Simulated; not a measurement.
# Ti2CS2 MXene monolayer in a perpendicular field

What dipole does a perpendicular field induce in the Ti2CS2 MXene monolayer? A positive field points along +c.

Method: plane-wave DFT, PBE-D3(BJ), built-in PAW.

### 1. The structure

The cell holds 5 atoms: 2 S, 2 Ti and 1 C. Its edges and angles: a = 3.100 Å, b = 3.100 Å, c = 42.808 Å, α = 90.0°, β = 90.0°, γ = 120.0°. Vacuum lies along c.

### 2. Relaxation

The starting cell is a guess, so the in-plane lattice and the atoms are relaxed first, with the slab cut off from its images along the normal.

The input, input.yaml:

```yaml
crystal:
  lattice:
    - [3.10024, 0.0, 0.0]
    - [-1.55012, 2.6848865978, 0.0]
    - [0.0, 0.0, 42.8084920186]
  atoms:
    - { symbol: S, position: [0.3333333333, 0.6666666667, 0.4309892531] }
    - { symbol: Ti, position: [0.6666666667, 0.3333333333, 0.4714245457], spin: 1.0 }
    - { symbol: C, position: [0.0, 0.0, 0.5] }
    - { symbol: Ti, position: [0.3333333333, 0.6666666667, 0.5285754543], spin: 1.0 }
    - { symbol: S, position: [0.6666666667, 0.3333333333, 0.5690107469] }
  periodic: [true, true, false]
magnetization:
  spin_polarized: true
kpoints:
  mp_grid: { grid: [12, 12, 1] }
hamiltonian:
  xc: pbe
  dispersion: d3bj
scf:
  occupations: { method: fermi_dirac, width: 0.05 }
  convergence: { dr2_threshold: 1.0e-09 }
relax:
  f_tol: 0.004
  max_steps: 90
  cell: {}
output:
  write_potential: true
  write_density: true
  volumetric_format: npy
```

Launch:

```bash
dft run input.yaml --threads 2 --pin off --max-ram 3072MiB --backend cpu --events-out ev --progress --plain --runs-dir out
```

Numbers of over 12 decimals in the logs are rounded to 6 here.

The log of the run:

```text
Warning: relax.cell: scf.convergence.dr2_threshold = 1e-9 eV is looser than the 1.97565894756e-10 eV advised for a relaxation that steers and ends on the stress (1e-10 eV for each atom of the cell: 5, times the square of relax.cell.stress_2d_tol = 0.05 N/m over 15.9 Å (the atoms' height at the walk's start and 5 Å past either face), 3.143e-2 GPa, over a crystal's default 0.05). What an SCF threshold leaves in a stress goes as its square root, and in the free energy as the threshold itself, and one threshold admits the most on a small cell: [figures from the program's tests cut] Set scf.convergence.dr2_threshold to 1.97565894756e-10 eV or tighter. [rest of the remark cut]
Engine: dft, x86_64-unknown-linux-gnu
Pseudopotentials: kind: paw
Pseudopotential: S, paw, valence charge 6, recommended cutoff 420 eV (normal), S.paw
Pseudopotential: Ti, paw, valence charge 12, recommended cutoff 420 eV (normal), Ti.paw
Pseudopotential: C, paw, valence charge 4, recommended cutoff 420 eV (normal), C.paw
Functional definition: PBE
  parameter kappa = 0.804
  parameter beta = 0.066725
  exchange = pbe_x(kappa = kappa, mu = beta*pi^2/3)
  correlation = pbe_c(beta = beta)
Crystal: 5 atoms, lattice volume = 356.329 Å³
Basis set: ecut = 420 eV, 6911 PW (Γ), exchange–correlation on 48×48×576 points (8 copies of the dense FFT grid, shifted against one another)
Bands: 26, of which v1, the nominal top of the filled ones, is band 20 counted from 1 (19 counted from 0)
Symmetry: 12 space group operations
Space group: P-3m1 (ITA 164), of the structure as read, at distance tolerance 7.1e-5 Å
Magnetic group: BNS 164.85 (UNI 1315), of the structure as read, at distance tolerance 7.1e-5 Å
k-points: 19 of 144
Non-local potential: S, projectors of the file, l = 0: 2, l = 1: 2, l = 2: 2
Non-local potential: Ti, projectors of the file, l = 0: 3, l = 1: 2, l = 2: 3, l = 3: 1
Non-local potential: C, projectors of the file, l = 0: 2, l = 1: 2, l = 2: 1
PAW form: soft (Blöchl's): semilocal exchange-correlation on the pseudo side does not see the compensation charge
PAW one-centre angular grid: S, 110 points (default); XC on 64 Gauss nodes
PAW one-centre angular grid: Ti, 590 points (default); XC on 64 Gauss nodes
PAW one-centre angular grid: C, 110 points (default); XC on 64 Gauss nodes
Initial density: superposition of atomic densities (neutral atoms: chi_scale 0, normalization atom)
Starting moments: Σ|m| = 2 μB on 2 of 5 sites
Initial wavefunctions: pseudopotential atomic-orbital guess
Functional: x = pbe(κ = 0.804, μ = 0.219515), c = pbe(β = 0.066725)
SCF iter   1: F=—  HF=-7065.098033 eV  |F-HF|=—  |Δ(HF+E_count)|=         —  Δρ=3.12e-2 (↑3.12e-2 ↓2.32e-2)  dr2=2.02e1  dr2_m=4.25e-1  M=0.766 μB ∫|m|=0.920 μB  β_m=0.30  ethr=3.10e-3  ⟨swp⟩=11.1  Hψ=6995  notcnv=0
Mixer restart at iter 1: flushing history
preconditioner: auto → LDOS  [metal: Δε(μ)=0.039 eV  Ē_g=7.936 eV  σ=0.050 eV  W_gap=0.19  n_scr=24 (ndim 8)  ℏωp=9.6 eV  f_vac=0.768  D(μ)=3.06/eV (n_scr^D=16)]
spin=Collinear: LDOS preconditioning applied to the charge; magnetization (m = ρ↑ − ρ↓) channel mixes plain (no charge-response kernel on spin).
SCF iter   2: F=—  HF=-7061.769458 eV  |F-HF|=—  |Δ(HF+E_count)|=    3.33e0  Δρ=1.80e-2 (↑1.80e-2 ↓1.20e-2)  dr2=4.91e0  dr2_m=2.59e-1  M=0.566 μB ∫|m|=0.778 μB  β_m=0.45  ethr=3.10e-3  ⟨swp⟩=4.3  Hψ=2621  notcnv=0  defer=30
SCF iter   3: F=—  HF=-7060.896003 eV  |F-HF|=—  |Δ(HF+E_count)|=   8.73e-1  Δρ=5.92e-3 (↑5.14e-3 ↓5.92e-3)  dr2=7.84e-2  dr2_m=6.63e-2  M=0.280 μB ∫|m|=0.525 μB  β_m=0.66  ethr=3.10e-3  ⟨swp⟩=3.6  Hψ=2393  notcnv=0  defer=31
SCF iter   4: F=—  HF=-7061.103736 eV  |F-HF|=—  |Δ(HF+E_count)|=         —  Δρ=5.02e-3 (↑5.02e-3 ↓1.66e-3)  dr2=1.15e-1  dr2_m=2.73e-2  M=0.024 μB ∫|m|=0.169 μB  β_m=0.66  ethr=1.96e-4  ⟨swp⟩=4.3  Hψ=2874  notcnv=0  defer=30
SCF iter   5: F=—  HF=-7061.082507 eV  |F-HF|=—  |Δ(HF+E_count)|=   2.12e-2  Δρ=8.26e-4 (↑6.13e-4 ↓8.26e-4)  dr2=2.82e-3  dr2_m=1.33e-3  M=-0.004 μB ∫|m|=0.080 μB  β_m=0.70  ethr=1.96e-4  ⟨swp⟩=3.8  Hψ=2379  notcnv=0  defer=30
SCF iter   6: F=—  HF=-7061.083234 eV  |F-HF|=—  |Δ(HF+E_count)|=   7.27e-4  Δρ=4.69e-4 (↑3.30e-4 ↓4.69e-4)  dr2=4.00e-4  dr2_m=4.70e-4  M=-0.005 μB ∫|m|=0.048 μB  β_m=0.78  ethr=7.04e-6  ⟨swp⟩=3.6  Hψ=2398  notcnv=0  defer=30
SCF iter   7: F=—  HF=-7061.083406 eV  |F-HF|=—  |Δ(HF+E_count)|=   1.72e-4  Δρ=2.78e-4 (↑2.78e-4 ↓1.48e-4)  dr2=1.91e-4  dr2_m=1.09e-4  M=-0.003 μB ∫|m|=0.024 μB  β_m=0.76  ethr=9.99e-7  ⟨swp⟩=3.2  Hψ=2218  notcnv=0  defer=30
SCF iter   8: F=—  HF=-7061.083486 eV  |F-HF|=—  |Δ(HF+E_count)|=   7.94e-5  Δρ=6.53e-5 (↑5.88e-5 ↓6.53e-5)  dr2=2.36e-6  dr2_m=1.18e-5  M=-0.002 μB ∫|m|=0.009 μB  β_m=0.88  ethr=4.77e-7  ⟨swp⟩=2.9  Hψ=2088  notcnv=0  defer=30
SCF iter   9: F=—  HF=-7061.083497 eV  |F-HF|=—  |Δ(HF+E_count)|=   1.17e-5  Δρ=1.89e-5 (↑1.89e-5 ↓1.15e-5)  dr2=3.42e-6  dr2_m=2.48e-7  M=-0.001 μB ∫|m|=0.001 μB  β_m=0.74  ethr=5.89e-9  ⟨swp⟩=4.2  Hψ=2654  notcnv=0  defer=30
SCF iter  10: F=—  HF=-7061.083497 eV  |F-HF|=—  |Δ(HF+E_count)|=   7.44e-8  Δρ=5.44e-6 (↑5.44e-6 ↓4.52e-6)  dr2=1.95e-7  dr2_m=5.15e-8  M=-0.000 μB ∫|m|=0.000 μB  β_m=0.80  ethr=5.89e-9  ⟨swp⟩=2.2  Hψ=1698  notcnv=0  defer=30
SCF iter  11: F=—  HF=-7061.083498 eV  |F-HF|=—  |Δ(HF+E_count)|=   7.21e-7  Δρ=1.58e-6 (↑1.30e-6 ↓1.58e-6)  dr2=1.10e-8  dr2_m=4.76e-9  M=-0.000 μB ∫|m|=0.000 μB  β_m=0.80  ethr=4.87e-10  ⟨swp⟩=4.3  Hψ=2600  notcnv=0  defer=30
SCF iter  12: F=—  HF=-7061.083498 eV  |F-HF|=—  |Δ(HF+E_count)|=   2.06e-8  Δρ=5.27e-7 (↑5.27e-7 ↓5.03e-7)  dr2=3.11e-9  dr2_m=6.83e-10  M=-0.000 μB ∫|m|=0.000 μB  β_m=0.85  ethr=2.76e-11  ⟨swp⟩=3.0  Hψ=2018  notcnv=0  defer=30
SCF iter  13: F=—  HF=-7061.083498 eV  |F-HF|=—  |Δ(HF+E_count)|=   8.29e-9  Δρ=1.77e-7 (↑1.77e-7 ↓1.34e-7)  dr2=1.44e-10  dr2_m=4.44e-11  M=-0.000 μB ∫|m|=0.000 μB  β_m=0.87  ethr=7.78e-12  ⟨swp⟩=3.0  Hψ=1835  notcnv=0  defer=30
SCF iter  14: F=-7061.083498 eV  HF=-7061.083498 eV  |F-HF|=3.77e-10  |Δ(HF+E_count)|=   3.47e-9  Δρ=3.57e-8 (↑3.19e-8 ↓3.57e-8)  dr2=1.88e-11  dr2_m=2.04e-12  M=-0.000 μB ∫|m|=0.000 μB  ethr=1.00e-12  ⟨swp⟩=7.5  Hψ=7014  notcnv=0
WARN: the starting moments were not kept: the SCF closed with an absolute magnetisation of 2.8e-6 μB, where they sum to 2 μB in size (2 sites). That is at most 0.1 of that sum. Measured as dr2_m measures the in/out step, that magnetisation stands 7.8e-13 eV from none, at or under the dr2_threshold of 1.0e-9 eV: it is no larger than a step whose dr2_m would equal this threshold. The system may hold no moment; this SCF [...]
[...]
relax step   4: F+E_penalty+E_count = -7061.38914824 eV  Δ(F+E_penalty+E_count) = -3.002e-3 eV  max|allowed force component| = 7.066e-3 eV/Å  Δτ_max = 0.0059 Å  P = +0.301 N/m  Ω = 369.672 Å³  energy of the carried Pulay correction = -1.334e-3 eV  fix = [c, alpha, beta]  reactions: c +0.000 N/m  (10 SCF iters, accepted)
[...]
relax step   5: F+E_penalty+E_count = -7061.38924535 eV  Δ(F+E_penalty+E_count) = -9.712e-5 eV  max|allowed force component| = 1.863e-3 eV/Å  Δτ_max = 0.0013 Å  P = +0.003 N/m  Ω = 370.518 Å³  energy of the carried Pulay correction = -1.417e-3 eV  fix = [c, alpha, beta]  reactions: c +0.000 N/m  (9 SCF iters, accepted)
Initial wavefunctions: pseudopotential atomic-orbital guess (no wavefunctions were taken with the density)
iter 1 solved again at ethr=9.23e-8 eV; its pass at ethr=3.10e-3 eV (dr2=3.69e-5 eV) is discarded
SCF iter   1: F=—  HF=-7061.389832 eV  |F-HF|=—  |Δ(HF+E_count)|=         —  Δρ=4.52e-5 (↑4.52e-5 ↓4.52e-5)  dr2=2.22e-6  dr2_m=2.02e-12  M=0.000 μB ∫|m|=0.000 μB  β_m=0.65  ethr=9.23e-8  ⟨swp⟩=6.8  Hψ=11790  notcnv=0
preconditioner: auto → Resta (q_TF=auto, 1.883 Å⁻¹)  ε∞=2.8  [insulator: Δε(μ)=0.200 eV  Ē_g=7.075 eV  σ=0.050 eV  W_gap=0.73  n_scr=24 (ndim 8)  ℏωp=9.5 eV  f_vac=0.782  D(μ)=0.63/eV (n_scr^D=6)  ε∞_Penn≈2.8  vacuum switching on, ρ_ref=3.6e-3 e/Å³]
spin=Collinear: Resta preconditioning applied to the charge; magnetization (m = ρ↑ − ρ↓) channel mixes plain (no charge-response kernel on spin).
SCF iter   2: F=—  HF=-7061.390705 eV  |F-HF|=—  |Δ(HF+E_count)|=   8.73e-4  Δρ=1.69e-5 (↑1.69e-5 ↓1.69e-5)  dr2=1.42e-6  dr2_m=3.81e-13  M=0.000 μB ∫|m|=0.000 μB  β_m=0.45  ethr=5.54e-9  ⟨swp⟩=3.5  Hψ=2022  notcnv=0
SCF iter   3: F=—  HF=-7061.390766 eV  |F-HF|=—  |Δ(HF+E_count)|=   6.11e-5  Δρ=1.29e-5 (↑1.29e-5 ↓1.29e-5)  dr2=4.61e-7  dr2_m=7.18e-13  M=0.000 μB ∫|m|=0.000 μB  β_m=0.46  ethr=3.55e-9  ⟨swp⟩=2.3  Hψ=1384  notcnv=0
SCF iter   4: F=—  HF=-7061.390874 eV  |F-HF|=—  |Δ(HF+E_count)|=   1.08e-4  Δρ=6.23e-6 (↑6.23e-6 ↓6.23e-6)  dr2=4.28e-8  dr2_m=3.51e-13  M=0.000 μB ∫|m|=0.000 μB  β_m=0.52  ethr=1.15e-9  ⟨swp⟩=3.1  Hψ=1646  notcnv=0
SCF iter   5: F=—  HF=-7061.390925 eV  |F-HF|=—  |Δ(HF+E_count)|=   5.09e-5  Δρ=1.38e-6 (↑1.38e-6 ↓1.38e-6)  dr2=3.52e-9  dr2_m=1.11e-13  M=0.000 μB ∫|m|=0.000 μB  β_m=0.72  ethr=1.07e-10  ⟨swp⟩=3.9  Hψ=2276  notcnv=0
SCF iter   6: F=—  HF=-7061.390931 eV  |F-HF|=—  |Δ(HF+E_count)|=   5.83e-6  Δρ=1.99e-7 (↑1.99e-7 ↓1.96e-7)  dr2=6.50e-10  dr2_m=2.73e-14  M=0.000 μB ∫|m|=0.000 μB  β_m=0.67  ethr=8.79e-12  ⟨swp⟩=3.9  Hψ=2316  notcnv=0
SCF iter   7: F=-7061.390931 eV  HF=-7061.390931 eV  |F-HF|=9.08e-9  |Δ(HF+E_count)|=   1.55e-7  Δρ=7.81e-8 (↑7.81e-8 ↓7.61e-8)  dr2=1.58e-10  dr2_m=8.19e-15  M=-0.000 μB ∫|m|=0.000 μB  ethr=1.62e-12  ⟨swp⟩=9.9  Hψ=7720  notcnv=0
the starting moments were not kept: the SCF closed with an absolute magnetisation of 1.5e-7 μB, where they sum to 2 μB in size (2 sites). That is at most 0.1 of that sum. Measured as dr2_m measures the in/out step, that magnetisation stands 2.3e-15 eV from none, at or under the dr2_threshold of 1.0e-9 eV: it is no larger than a step whose dr2_m would equal this threshold.
SCF 6 converged in 7 iterations: F = -7061.390931 eV  dr2 = 1.58e-10
relax step   6: F+E_penalty+E_count = -7061.39093082 eV  Δ(F+E_penalty+E_count) = -1.685e-3 eV  max|allowed force component| = 1.806e-3 eV/Å  Δτ_max = 0.0000 Å  P = +0.031 N/m  Ω = 370.518 Å³  fix = [c, alpha, beta]  reactions: c +0.000 N/m  stress off target by 3.14e-2 N/m on what of the cell is left free  SCF on the basis re-selected at this cell (its energy is not comparable with the rows above)  (7 SCF iters)
basis re-selected at this cell: Δ(F+E_penalty+E_count) = -1.685e-3 eV, ΔP = +0.028 N/m vs the last step (what re-selecting the basis moved, of the pressure what is left beyond the Pulay correction that the steps carried, after the strain that the cell walked since its last selection, with what the two solves' SCF thresholds leave and, on support functions, any second-order correction that the steps lacked; it is no m [...]
WARN: The input density's exchange-correlation potential varies sharply where the density is thin. Do not read a vacuum level from v_tot or v_xc, or from such a field of the output density. On a cell that repeats whose density bears no net charge and no dipole along the vacuum's axis use v_es (v_loc + v_h of the components); under efield.dipole_correction with no amplitude use v_es + v_field, which holds any external [...]
SCF converged after 7 iterations
Magnetization: -0.0000 μB (20.0000 up, 20.0000 down)
Absolute magnetization: 0.0000 μB (∫|ρ↑−ρ↓|, with the PAW one-centre terms)
Spin contamination: 0.0000 ħ² per cell (⟨S²⟩ above its minimum at these occupations)
Per-site moments (μB) at R_I (Å): [(1.804077867678649e-8, 0.987511), (-2.5080991871118827e-8, 0.902936), (2.735145767496666e-8, 0.902936), (-2.5080991888548734e-8, 0.902936), (1.8040778659505773e-8, 0.987511)]
Free energy (F): -7061.390931 eV
Harris-Foulkes:  -7061.390931 eV  (|F-HF|=9.08e-9)
Internal energy: -7061.384949 eV  (E = F + TS)
E sigma→0 (E₀):  -7061.387940 eV
Entropy (-TS):   -0.005982 eV (-1.196 meV/atom)
Fermi energy:    -6.106999 eV
--- Per-component energies (eV) ---
  E_band       = -980.303525
  E_kinetic    = 849.735124
  E_local      = -145547.638749  (includes V_loc(G=0)·N_el)
  E_nonlocal   = 95.278789
  E_hartree    = 72229.776475
  E_xc         = -440.498073
  E_vxc        = -482.760522  (∫ρ·V_xc dr)
  E_paw        = -3392.498327  (= ΣΔE_a)
  E_vpaw       = -354.469659  (= ΣTr[D̂ρ^β])
  E_aug_tail   = 0.000274  (compensation charges beyond the density's cutoff)
  E_ewald      = 69146.203349
  E_disp       = -1.743811  (pairwise vdW)
  E_smearing   = -0.005982  (= −TS)
  E_closure    = -0.000000  (closes the sum)
  Σ components = -7061.390931   (vs F -7061.390931, Δ=0.00e0)
--- Forces (eV/Å), atoms counted from 1 ---
  atom   1  S     -0.00000000     0.00000000    -0.00180619
  atom   2  Ti     0.00000000     0.00000000     0.00174518
  atom   3  C      0.00000000     0.00000000     0.00000000
  atom   4  Ti    -0.00000000    -0.00000000    -0.00174518
  atom   5  S      0.00000000    -0.00000000     0.00180619
  max |Σ_I F_I| component: 3.70e-17 eV/Å
--- 2D stress c σ (N/m, compression-positive) ---
        0.031421       0.000000      -0.000000
        0.000000       0.031421      -0.000000
       -0.000000      -0.000000       0.000000
  P = ½ c Tr σ = 0.0314 N/m
--- Band table (eV; the first three rows and the last of 38) ---
  k-point 0 ↑: bands = [... 16 lower, -6.8123, -6.8123, -5.2204, -5.2204, -5.0643, -4.8708, -4.8708, -3.9903, ... 2 higher]
  k-point 1 ↑: bands = [... 16 lower, -6.8296, -6.5743, -5.9751, -5.6944, -5.1947, -4.5562, -4.5026, -3.9481, ... 2 higher]
  k-point 2 ↑: bands = [... 16 lower, -7.2615, -6.9300, -6.6290, -6.1752, -5.5187, -4.4236, -4.2946, -3.7610, ... 2 higher]
  k-point 18 ↓: bands = [... 16 lower, -8.9393, -8.3257, -8.2381, -8.2381, -4.1479, -3.9099, -3.9099, -3.1867, ... 2 higher]
  the weakly bound empty levels are not read free of the cell's end (no_gap_told)
--- Relaxed structure (5 steps of the walk, 5 accepted, 1 SCFs on fresh bases) ---
  F+E_penalty+E_count = -7061.39093082 eV   max|allowed force component| = 1.806e-3 eV/Å   (the final SCF, on the basis selected at the relaxed cell)
  cell:  # Å, volume = 370.5182 Å³
    - [3.161364, 0.0, 0]
    - [-1.580682, 2.737821, 0]
    - [0, 0, 42.8084920186]
  atoms:
    - { symbol: S, position: [0.333333, 0.666667, 0.435587] }
    - { symbol: Ti, position: [0.666667, 0.333333, 0.471774] }
    - { symbol: C, position: [0, 0, 0.5] }
    - { symbol: Ti, position: [0.333333, 0.666667, 0.528226] }
    - { symbol: S, position: [0.666667, 0.333333, 0.564413] }
```

The job ended after 64 s (2 threads of Intel Xeon Platinum 8488C (Sapphire Rapids), shared host; peak memory 0.88 GiB; 2.1 min of CPU time).

Relaxation path:

```csv
step,energy less that of the first step (eV),largest force component (eV/Å),volume (Å³)
1,0.0000,1.5414,356.33
2,-0.2805,0.7718,367.52
3,-0.3026,0.0802,367.60
4,-0.3057,0.0071,369.67
5,-0.3057,0.0019,370.52
6*,-0.3074,0.0018,370.52
```

Relaxation steps marked * repeat the geometry before them on a plane-wave basis chosen anew for their cell, so energy and pressure can jump there.

The run keeps the 12 symmetry operations that it works with, so distortions that break them were not tested.

```csv
cell as run,before,after,change
a (Å),3.100,3.161,+2.0 %
b (Å),3.100,3.161,+2.0 %
```

The atoms that moved most (Å, along periodic axes as changes of fractional coordinates times the final cell, across vacuum about the mean position):

```csv
atom,dx,dy,dz,length
S1,0.000,0.000,0.197,0.197
S5,0.000,0.000,-0.197,0.197
Ti2,0.000,0.000,0.015,0.015
Ti4,0.000,0.000,-0.015,0.015
```

Final coordinates:

```cif
data_structure
_symmetry_space_group_name_H-M 'P 1'
_symmetry_Int_Tables_number 1
_cell_length_a 3.1614
_cell_length_b 3.1614
_cell_length_c 42.8085
_cell_angle_alpha 90.000
_cell_angle_beta 90.000
_cell_angle_gamma 120.000
_cell_volume 370.52
loop_
_atom_site_label
_atom_site_type_symbol
_atom_site_fract_x
_atom_site_fract_y
_atom_site_fract_z
_atom_site_occupancy
S1 S 0.33333 0.66667 0.43559 1
Ti2 Ti 0.66667 0.33333 0.47177 1
C3 C 0.00000 0.00000 0.50000 1
Ti4 Ti 0.33333 0.66667 0.52823 1
S5 S 0.66667 0.33333 0.56441 1
```

Numbers from this step:

* energy at zero smearing: -7061.3879 eV

The lattice constant a goes from 3.100 to 3.161 Å.

[end of part 1 of 2]

[Logs are printed without paths, hosts, clocks, repeated set-up lines and the standing remarks that a program may print on its own settings, such as how far it seeks lower states.]

[Hosts, paths, dates, database ids (printed as entryN), source tags and the programs' standing remarks are cut or masked in the printed files.]

[Maps of the electrostatic potential energy from the program leave out the sawtooth potential of an applied field or a dipole correction, so their vacuum need not be flat; planar profiles and work functions include it.]
